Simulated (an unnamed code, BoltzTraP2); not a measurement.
## CsTlF2 (invented, alpha-NaFeO2 type): band edges, effective masses and transport

Wanted: the gap, valleys, effective masses and constant-relaxation-time transport of CsTlF2 (invented, alpha-NaFeO2 type).

Method: DFT PBE, scalar-relativistic, plane waves, PAW, in the unnamed code.

**1. The structure**

Symmetry: R-3m, No. 166, trigonal system. The conventional cell has a = 4.122 Å, b = 4.122 Å, c = 20.196 Å, α = 90.00°, β = 90.00°, γ = 120.00°. Cs has 6 F at 2.91 to 2.92 Å nearest. Nearest to Tl lie 6 F at 2.91 to 2.92 Å. Nearest to F lie 3 Tl at 2.91 to 2.92 Å and 3 Cs at 2.91 to 2.92 Å. Farther neighbours and most contacts between anions are not listed.

**2. A first look on a coarse mesh**

A coarse mesh with broad smearing shows cheaply whether there is a gap and how far the cell is from rest. The later settings follow from it.

Contents of input.yaml:

```yaml
crystal:
  lattice:
    - [2.061216, 1.190044, 6.731904]
    - [-2.061216, 1.190044, 6.731904]
    - [0.0, -2.380088, 6.731904]
  atoms:
    - { symbol: Cs, position: [1.0, 0.0, 0.0] }
    - { symbol: Tl, position: [0.5, 0.5, 0.5] }
    - { symbol: F, position: [0.25, 0.25, 0.25] }
    - { symbol: F, position: [0.75, 0.75, 0.75] }
kpoints:
  mp_grid: { grid: [6, 6, 6] }
hamiltonian:
  xc: pbe
scf:
  occupations: { method: gaussian, width: 0.1 }
output:
  forces: true
  stress: true
  eigenvalues: true
```

Started as:

```sh
> dft run input.yaml --threads 2 --pin off --max-ram 5120MiB --backend cpu --events-out ev --progress --plain --runs-dir out
```

Numbers of over 12 decimals in the logs are rounded to 6 here.

The log of the run:

```text
basis.fft_grid_basis auto: the FFT boxes are laid along the combinations [[1, 0, -1], [0, 1, -1], [0, 0, 1]] of the cell's own vectors, 4.122, 4.122 and 7.140 Å long. The dense box has 30×30×48 points. Along the cell's own vectors, as sized, it would have 48×48×48, 2.56 times as many. Of the 12 symmetry operations that the crystal satisfies within crystal.symmetry.tolerance (time reversal apart; of a slab, those that [...]
Engine: dft, aarch64-unknown-linux-gnu
Pseudopotentials: kind: paw
Pseudopotential: Cs, paw, valence charge 9, recommended cutoff 420 eV (normal), Cs.paw
Pseudopotential: Tl, paw, valence charge 13, recommended cutoff 420 eV (normal), Tl.paw
Pseudopotential: F, paw, valence charge 7, recommended cutoff 420 eV (normal), F.paw
Functional definition: PBE
  parameter kappa = 0.804
  parameter beta = 0.066725
  exchange = pbe_x(kappa = kappa, mu = beta*pi^2/3)
  correlation = pbe_c(beta = beta)
Crystal: 4 atoms, lattice volume = 99.078 Å³
Basis set: ecut = 420 eV, 1919 PW (Γ), FFT grids on a1−a3, a2−a3, a3, exchange–correlation on 60×60×96 points (8 copies of the dense FFT grid, shifted against one another)
Bands: 22, of which v1, the nominal top of the filled ones, is band 18 counted from 1 (17 counted from 0)
Symmetry: 12 space group operations
Space group: R-3m (ITA 166), of the structure as read, at distance tolerance 4.6e-5 Å
k-points: 32 of 216
Non-local potential: Cs, projectors of the file, l = 0: 3, l = 1: 2, l = 2: 2, l = 3: 2
Non-local potential: Tl, projectors of the file, l = 0: 2, l = 1: 2, l = 2: 2, l = 3: 1
Non-local potential: F, projectors of the file, l = 0: 2, l = 1: 2, l = 2: 1
PAW form: soft (Blöchl's): semilocal exchange-correlation on the pseudo side does not see the compensation charge
PAW one-centre angular grid: Cs, 194 points (default); XC on 64 Gauss nodes
PAW one-centre angular grid: Tl, 590 points (default); XC on 64 Gauss nodes
PAW one-centre angular grid: F, 110 points (default); XC on 64 Gauss nodes
Initial density: superposition of atomic densities (neutral atoms: chi_scale 0, normalization atom), corrected by the library's trained network
Initial wavefunctions: pseudopotential atomic-orbital guess
Functional: x = pbe(κ = 0.804, μ = 0.219515), c = pbe(β = 0.066725)
SCF iter   1: F=—  HF=-18734.674082 eV  |F-HF|=—  |Δ(HF+E_count)|=         —  Δρ=6.12e-4  dr2=4.29e-4  ethr=1.77e-3  ⟨swp⟩=6.1  Hψ=3342  notcnv=0
preconditioner: auto → Resta (q_TF=auto, 2.305 Å⁻¹)  ε∞=3.8  [insulator: Δε(μ)=3.755 eV  Ē_g=13.345 eV  σ=0.100 eV  W_gap=1.00  n_scr=22 (ndim 8)  ℏωp=22.4 eV  f_vac=0.053  D(μ)=0.00/eV (n_scr^D=0)  ε∞_Penn≈3.8]
SCF iter   2: F=—  HF=-18734.672895 eV  |F-HF|=—  |Δ(HF+E_count)|=   1.19e-3  Δρ=4.39e-4  dr2=3.35e-4  ethr=1.19e-6  ⟨swp⟩=2.2  Hψ=1545  notcnv=0
SCF iter   3: F=—  HF=-18734.673009 eV  |F-HF|=—  |Δ(HF+E_count)|=   1.14e-4  Δρ=2.68e-4  dr2=9.12e-5  ethr=9.30e-7  ⟨swp⟩=2.0  Hψ=1000  notcnv=0
SCF iter   4: F=—  HF=-18734.672990 eV  |F-HF|=—  |Δ(HF+E_count)|=   1.91e-5  Δρ=1.86e-4  dr2=1.87e-5  ethr=2.53e-7  ⟨swp⟩=2.1  Hψ=1261  notcnv=0
SCF iter   5: F=—  HF=-18734.672987 eV  |F-HF|=—  |Δ(HF+E_count)|=   3.36e-6  Δρ=2.59e-5  dr2=1.03e-6  ethr=5.18e-8  ⟨swp⟩=2.0  Hψ=896  notcnv=0
SCF iter   6: F=-18734.672987 eV  HF=-18734.672987 eV  |F-HF|=2.09e-8  |Δ(HF+E_count)|=   4.76e-7  Δρ=5.03e-6  dr2=4.67e-8  ethr=2.78e-10  ⟨swp⟩=3.2  Hψ=3115  notcnv=0
SCF 1 converged in 6 iterations: F = -18734.672987 eV  dr2 = 4.67e-8
  greatest PAW one-centre occupation: 0.969 electrons in one spin orbital (limit 2), on the Tl atom at site 1 (counted from 0), in its partial waves of l = 2
SCF converged after 6 iterations
Free energy (F): -18734.672987 eV
Harris-Foulkes:  -18734.672987 eV  (|F-HF|=2.09e-8)
Internal energy: -18734.672987 eV  (E = F + TS)
E sigma→0 (E₀):  -18734.672987 eV
Fermi energy:    5.698688 eV
--- Per-component energies (eV) ---
  E_band       = -121.820731
  E_kinetic    = 887.697991
  E_local      = -2521.094783  (includes V_loc(G=0)·N_el)
  E_nonlocal   = 494.795209
  E_hartree    = 956.633533
  E_xc         = -567.093295
  E_vxc        = -475.742796  (∫ρ·V_xc dr)
  E_paw        = -15628.728099  (= ΣΔE_a)
  E_vpaw       = -420.751934  (= ΣTr[D̂ρ^β])
  E_aug_tail   = 0.004146  (compensation charges beyond the density's cutoff)
  E_ewald      = -2356.887689
  E_smearing   = -0.000000  (= −TS)
  E_closure    = -0.000000  (closes the sum)
  Σ components = -18734.672987   (vs F -18734.672987, Δ=0.00e0)
--- Forces (eV/Å), atoms counted from 1 ---
  atom   1  Cs     0.00000000     0.00000000    -0.00000000
  atom   2  Tl    -0.00000000     0.00000000     0.00000000
  atom   3  F      0.00000000     0.00000000    -0.39552474
  atom   4  F      0.00000000    -0.00000000     0.39552474
  max |Σ_I F_I| component: 3.94e-31 eV/Å
--- Stress (GPa, compression-positive) ---
        1.168452       0.000000       0.000000
        0.000000       1.168452      -0.000000
        0.000000      -0.000000       1.268384
  P = ⅓ Tr σ = 1.2018 GPa (12.018 kbar)
--- Band table (eV; the first three rows and the last of 32) ---
  k-point 0: bands = [... 14 lower, 2.5839, 2.6500, 2.6500, 3.0890, 8.8385, 10.4394, 12.1449, 12.1449]
  k-point 1: bands = [... 14 lower, 2.4476, 2.7268, 2.7299, 3.4261, 8.8100, 10.3401, 10.9531, 11.7134]
  k-point 2: bands = [... 14 lower, 2.4789, 2.7531, 2.8378, 3.5981, 8.3993, 8.9133, 11.2531, 11.2535]
  k-point 31: bands = [... 14 lower, 2.3955, 2.7371, 2.7371, 3.5498, 7.6468, 10.6096, 11.6227, 11.6227]
```

The job ended after 1.7 s (2 threads of Arm Neoverse V2, shared host; peak memory 0.39 GiB; 3.2 s of CPU time).

The column dr2 measures how far the density is from self-consistency, as an energy; F and HF (Harris–Foulkes) agree once it is small.

This step gave:

* free energy: -18734.6730 eV
* pressure: 1.202 GPa
* energy per atom: -4683.6682 eV
* volume per atom: 24.77 Å³
* VBM k: 0, 0, -0.5
* CBM k: 0, 0, -0.5
* gap on the ground-state mesh: 3.750 eV
* direct gap on the ground-state mesh: 3.750 eV

Force by atom:

```
atom  x (eV/Å)  y (eV/Å)  z (eV/Å)   size
 Cs1     0.000     0.000     0.000  0.000
 Tl2     0.000     0.000     0.000  0.000
  F3     0.000     0.000    -0.396  0.396
  F4     0.000     0.000     0.396  0.396
```

The cell starts compressed (1.2 GPa), and the mesh shows a gap of 3.75 eV.

**3. Relaxing the structure**

Gaps and masses hang on the geometry, which is therefore relaxed at this level first.

input.yaml: that of step 2 with these lines changed.

```diff
@@ -15,3 +15,3 @@
 scf:
-  occupations: { method: gaussian, width: 0.1 }
+  occupations: { method: gaussian, width: 0.02 }
 output:
@@ -20 +20,6 @@
   eigenvalues: true
+relax:
+  adjacent_minimum: "off"
+  f_tol: 0.005
+  max_steps: 80
+  cell: { stress_tol: 0.05 }
```

The log of the run:

```text
[...]
Crystal: 4 atoms, lattice volume = 99.078 Å³
Basis set: ecut = 420 eV, 1919 PW (Γ), FFT grids on a1−a3, a2−a3, a3, exchange–correlation on 60×60×96 points (8 copies of the dense FFT grid, shifted against one another)
Bands: 22, of which v1, the nominal top of the filled ones, is band 18 counted from 1 (17 counted from 0)
Symmetry: 12 space group operations
[...]
k-points: 32 of 216
[...]
SCF iter   1: F=—  HF=-18734.673887 eV  |F-HF|=—  |Δ(HF+E_count)|=         —  Δρ=6.10e-4  dr2=4.25e-4  ethr=1.77e-3  ⟨swp⟩=6.7  Hψ=3479  notcnv=0
[...]
SCF iter   6: F=-18734.672987 eV  HF=-18734.672987 eV  |F-HF|=1.59e-8  |Δ(HF+E_count)|=   4.40e-7  Δρ=5.05e-6  dr2=4.40e-8  ethr=2.78e-10  ⟨swp⟩=3.0  Hψ=3129  notcnv=0
SCF 1 converged in 6 iterations: F = -18734.672987 eV  dr2 = 4.40e-8
[...]
relax step   1: F+E_penalty+E_count = -18734.67298719 eV  Δ(F+E_penalty+E_count) = +0.000e0 eV  max|allowed force component| = 3.955e-1 eV/Å  Δτ_max = 0.0000 Å  P = +1.202 GPa  Ω = 99.078 Å³  (6 SCF iters, dr2 threshold 1.00e-7 eV, accepted)
Crystal: 4 atoms, lattice volume = 103.112 Å³
Basis set: ecut = 420 eV, 1973 PW (Γ), FFT grids on a1−a3, a2−a3, a3, exchange–correlation on 60×60×96 points (8 copies of the dense FFT grid, shifted against one another)
[...]
iter 1 solved again at ethr=1.20e-3 eV; its pass at ethr=3.10e-3 eV (dr2=4.32e-1 eV) is discarded
[...]
SCF iter   7: F=-18734.695936 eV  HF=-18734.695936 eV  |F-HF|=1.88e-8  |Δ(HF+E_count)|=   6.34e-7  Δρ=4.01e-6  dr2=1.58e-8  ethr=1.11e-9  ⟨swp⟩=5.5  Hψ=3217  notcnv=0
SCF 2 converged in 7 iterations: F = -18734.695936 eV  dr2 = 1.58e-8
relax step   2: F+E_penalty+E_count = -18734.69593576 eV  Δ(F+E_penalty+E_count) = -2.295e-2 eV  max|allowed force component| = 2.727e-1 eV/Å  Δτ_max = 0.1950 Å  P = -0.219 GPa  Ω = 103.112 Å³  energy of the carried Pulay correction = -6.184e-3 eV  (7 SCF iters, dr2 threshold 4.00e-7 eV, accepted)
Crystal: 4 atoms, lattice volume = 102.427 Å³
[...]
SCF iter   6: F=-18734.721333 eV  HF=-18734.721333 eV  |F-HF|=1.36e-7  |Δ(HF+E_count)|=   5.16e-7  Δρ=1.02e-5  dr2=1.33e-7  ethr=1.11e-9  ⟨swp⟩=5.2  Hψ=3128  notcnv=0
SCF 3 converged in 6 iterations: F = -18734.721333 eV  dr2 = 1.33e-7
relax step   3: F+E_penalty+E_count = -18734.72133321 eV  Δ(F+E_penalty+E_count) = -2.540e-2 eV  max|allowed force component| = 1.746e-2 eV/Å  Δτ_max = 0.0794 Å  P = -0.044 GPa  Ω = 102.427 Å³  energy of the carried Pulay correction = -5.151e-3 eV  (6 SCF iters, dr2 threshold 4.00e-7 eV, accepted)
[...]
relax step   4: F+E_penalty+E_count = -18734.72171009 eV  Δ(F+E_penalty+E_count) = -3.769e-4 eV  max|allowed force component| = 1.057e-3 eV/Å  Δτ_max = 0.0060 Å  P = -0.002 GPa  Ω = 102.293 Å³  energy of the carried Pulay correction = -4.948e-3 eV  (6 SCF iters, dr2 threshold 1.90e-8 eV, accepted)
[...]
relax step   5: F+E_penalty+E_count = -18734.72791289 eV  Δ(F+E_penalty+E_count) = -6.203e-3 eV  max|allowed force component| = 1.382e-3 eV/Å  Δτ_max = 0.0000 Å  P = +0.120 GPa  Ω = 102.293 Å³  stress off target by 1.43e-1 GPa  SCF on the basis re-selected at this cell (its energy is not comparable with the rows above)  (6 SCF iters)
[...]
relax step   6: F+E_penalty+E_count = -18734.72757483 eV  Δ(F+E_penalty+E_count) = +3.381e-4 eV  max|allowed force component| = 8.377e-5 eV/Å  Δτ_max = 0.0002 Å  P = +0.035 GPa  Ω = 102.613 Å³  energy of the carried Pulay correction = -4.974e-4 eV  (5 SCF iters, dr2 threshold 5.09e-8 eV, accepted)
[...]
relax step   7: F+E_penalty+E_count = -18734.72738942 eV  Δ(F+E_penalty+E_count) = +1.854e-4 eV  max|allowed force component| = 2.457e-4 eV/Å  Δτ_max = 0.0003 Å  P = +0.001 GPa  Ω = 102.745 Å³  energy of the carried Pulay correction = -7.042e-4 eV  (5 SCF iters, dr2 threshold 6.93e-9 eV, accepted)
[...]
SCF iter   1: F=—  HF=-18734.728153 eV  |F-HF|=—  |Δ(HF+E_count)|=         —  Δρ=3.53e-5  dr2=1.89e-7  ethr=5.16e-7  ⟨swp⟩=3.2  Hψ=5302  notcnv=0
eigensolver tolerance schedule: the retry pair's looser diagonalisation over-reported the residual by 983.06 of it (diagonalisation noise at 0.20 of the residual, at the tolerance the schedule requests for it); recorded, not acted on — ethr = c·dr2/N_el stays at c = 1.0e-1
[...]
SCF iter   2: F=—  HF=-18734.728167 eV  |F-HF|=—  |Δ(HF+E_count)|=   1.42e-5  Δρ=1.54e-5  dr2=7.66e-8  ethr=5.24e-10  ⟨swp⟩=2.4  Hψ=1321  notcnv=0
[...]
SCF iter   5: F=-18734.728168 eV  HF=-18734.728168 eV  |F-HF|=3.64e-12  |Δ(HF+E_count)|=  1.64e-10  Δρ=1.85e-7  dr2=3.41e-11  ethr=1.00e-12  ⟨swp⟩=4.4  Hψ=2570  notcnv=0
SCF 8 converged in 5 iterations: F = -18734.728168 eV  dr2 = 3.41e-11
relax step   8: F+E_penalty+E_count = -18734.72816782 eV  Δ(F+E_penalty+E_count) = -7.784e-4 eV  max|allowed force component| = 3.138e-4 eV/Å  Δτ_max = 0.0000 Å  P = +0.007 GPa  Ω = 102.745 Å³  stress off target by 1.52e-2 GPa  SCF on the basis re-selected at this cell (its energy is not comparable with the rows above)  (5 SCF iters)
[...]
SCF converged after 5 iterations
Free energy (F): -18734.728168 eV
[...]
Internal energy: -18734.728168 eV  (E = F + TS)
E sigma→0 (E₀):  -18734.728168 eV
Fermi energy:    5.468707 eV
[...]
--- Forces (eV/Å), atoms counted from 1 ---
  atom   1  Cs     0.00000000     0.00000000     0.00000000
  atom   2  Tl     0.00000000     0.00000000    -0.00000000
  atom   3  F      0.00000000     0.00000000    -0.00031382
  atom   4  F     -0.00000000    -0.00000000     0.00031382
  max |Σ_I F_I| component: 2.31e-18 eV/Å
--- Stress (GPa, compression-positive) ---
        0.003364       0.000000       0.000000
        0.000000       0.003364      -0.000000
        0.000000      -0.000000       0.015152
  P = ⅓ Tr σ = 0.0073 GPa (0.073 kbar)
--- Band table (eV; the first three rows and the last of 32) ---
  k-point 0: bands = [... 14 lower, 2.3572, 2.3572, 2.3997, 2.8623, 8.4608, 9.5251, 11.7671, 11.7671]
  k-point 1: bands = [... 14 lower, 2.2265, 2.4371, 2.4745, 3.1847, 8.4446, 10.0477, 10.1442, 11.4617]
  k-point 2: bands = [... 14 lower, 2.1687, 2.4613, 2.5186, 3.4327, 8.2779, 8.5954, 10.5377, 11.1217]
  k-point 31: bands = [... 14 lower, 2.1949, 2.4552, 2.4552, 3.3012, 7.2828, 9.7919, 11.2306, 11.2306]
--- Relaxed structure (6 steps of the walk, 6 accepted, 2 SCFs on fresh bases) ---
  F+E_penalty+E_count = -18734.72816782 eV   max|allowed force component| = 3.138e-4 eV/Å   (the final SCF, on the basis selected at the relaxed cell)
  cell:  # Å, volume = 102.7446 Å³
    - [2.086421, 1.204596, 6.813405]
    - [-2.086421, 1.204596, 6.813405]
    - [0, -2.409192, 6.813405]
  atoms:
    - { symbol: Cs, position: [1.0, -5.551115123125783e-17, -5.551115123125783e-17] }
    - { symbol: Tl, position: [0.500000, 0.500000, 0.500000] }
    - { symbol: F, position: [0.244580, 0.244580, 0.244580] }
    - { symbol: F, position: [0.755420, 0.755420, 0.755420] }
```

It took 15 s on 2 threads; peak memory 0.42 GiB.

Step by step:

```
step  energy less that of the first step (eV)  largest force component (eV/Å)  pressure (GPa)  volume (Å³)
   1                                   0.0000                          0.3955            1.20        99.08
   2                                  -0.0229                          0.2727           -0.22       103.11
   3                                  -0.0483                          0.0175           -0.04       102.43
   4                                  -0.0487                          0.0011            0.00       102.29
  5*                                  -0.0549                          0.0014            0.12       102.29
   6                                  -0.0546                          0.0001            0.04       102.61
   7                                  -0.0544                          0.0002            0.00       102.74
  8*                                  -0.0552                          0.0003            0.01       102.74
```

Relaxation steps marked * repeat the geometry before them on a plane-wave basis chosen anew for their cell, so energy and pressure can jump there.

Forces are held to the 12 operations that the run works with; a distortion that breaks them can't arise in this run.

```
conventional cell, symmetrised  before   after  change
                         a (Å)   4.122   4.173  +1.2 %
                         b (Å)   4.122   4.173  +1.2 %
                         c (Å)  20.196  20.440  +1.2 %
              volume (Å³/atom)   24.77   25.69  +3.7 %
```

The atoms that moved most (Å, as changes of fractional coordinates times the final cell):

```
atom     dx     dy      dz  length
  F3  0.000  0.000  -0.111   0.111
  F4  0.000  0.000   0.111   0.111
```

Final coordinates:

```xyz
4
Lattice="2.0864 1.2046 6.8134 -2.0864 1.2046 6.8134 0.0000 -2.4092 6.8134" Properties=species:S:1:pos:R:3 pbc="T T T"
Cs    2.0864    1.2046    6.8134
Tl    0.0000    0.0000   10.2201
F     0.0000    0.0000    4.9993
F     0.0000    0.0000   15.4409
```

Numbers from this step:

| Property | Result |
| --- | --- |
| free energy | -18734.7282 eV |
| pressure | 0.007294 GPa |
| energy per atom | -4683.6820 eV |
| volume per atom | 25.69 Å³ |
| CBM k | -0.5, -0.5, -0.5 |
| gap on the ground-state mesh | 3.628 eV |
| direct gap on the ground-state mesh | 3.914 eV |

The relaxation ends with a largest force component of 3.1e-4 eV/Å and a pressure of 0.01 GPa.

**4. Tighter thresholds**

The runs that follow take small differences, which need a base closer to rest than an ordinary relaxation gives.

Contents of input.yaml:

```yaml
crystal:
  lattice:
    - [2.0864213264, 1.2045959145, 6.8134048198]
    - [-2.0864213264, 1.2045959145, 6.8134048198]
    - [0.0, -2.4091918289, 6.8134048198]
  atoms:
    - { symbol: Cs, position: [1.0, 0.0, 0.0] }
    - { symbol: Tl, position: [0.5, 0.5, 0.5] }
    - { symbol: F, position: [0.2445799358, 0.2445799358, 0.2445799358] }
    - { symbol: F, position: [0.7554200642, 0.7554200642, 0.7554200642] }
kpoints:
  mp_grid: { grid: [6, 6, 6] }
hamiltonian:
  xc: pbe
scf:
  occupations: { method: fixed }
output:
  forces: true
  stress: true
  eigenvalues: true
relax:
  adjacent_minimum: "off"
  f_tol: 0.001
  max_steps: 60
  cell: { stress_tol: 0.01 }
```

The log of the run:

```text
[...]
Crystal: 4 atoms, lattice volume = 102.745 Å³
Basis set: ecut = 420 eV, 1973 PW (Γ), FFT grids on a1−a3, a2−a3, a3, exchange–correlation on 60×60×100 points (8 copies of the dense FFT grid, shifted against one another)
Bands: 22, of which v1, the nominal top of the filled ones, is band 18 counted from 1 (17 counted from 0)
Symmetry: 12 space group operations
[...]
--- Relaxed structure (2 steps of the walk, 2 accepted, 1 SCFs on fresh bases) ---
[...]
cell:  # Å, volume = 102.7838 Å³
    - [2.086461, 1.204619, 6.815742]
    - [-2.086461, 1.204619, 6.815742]
    - [0, -2.409238, 6.815742]
  atoms:
    - { symbol: Cs, position: [1.0, 0.0, 0.0] }
    - { symbol: Tl, position: [0.500000, 0.500000, 0.500000] }
    - { symbol: F, position: [0.244566, 0.244566, 0.244566] }
    - { symbol: F, position: [0.755434, 0.755434, 0.755434] }
[key lines of the parts left out:]
SCF converged after 6 iterations
Free energy (F): -18734.728189 eV
Fermi energy:    3.651158 eV
P = ⅓ Tr σ = -0.0025 GPa (-0.025 kbar)
```

It took 5.9 s on 2 threads; peak memory 0.41 GiB.

Little changed from the start: no atom moved by 0.005 Å and no cell edge by 0.1 %.

This step gave:

* pressure: -0.002476 GPa
* volume per atom: 25.70 Å³

(Continued in part 2 of 4.)

[Launcher and loader lines and one remark on files are left out of these logs.]

[Logs are printed without paths, hosts, clocks, repeated set-up lines and the standing remarks that a program may print on its own settings, such as how far it seeks lower states.]

[Hosts, paths, dates, database ids (printed as entryN), source tags and the programs' standing remarks are cut or masked in the printed files.]
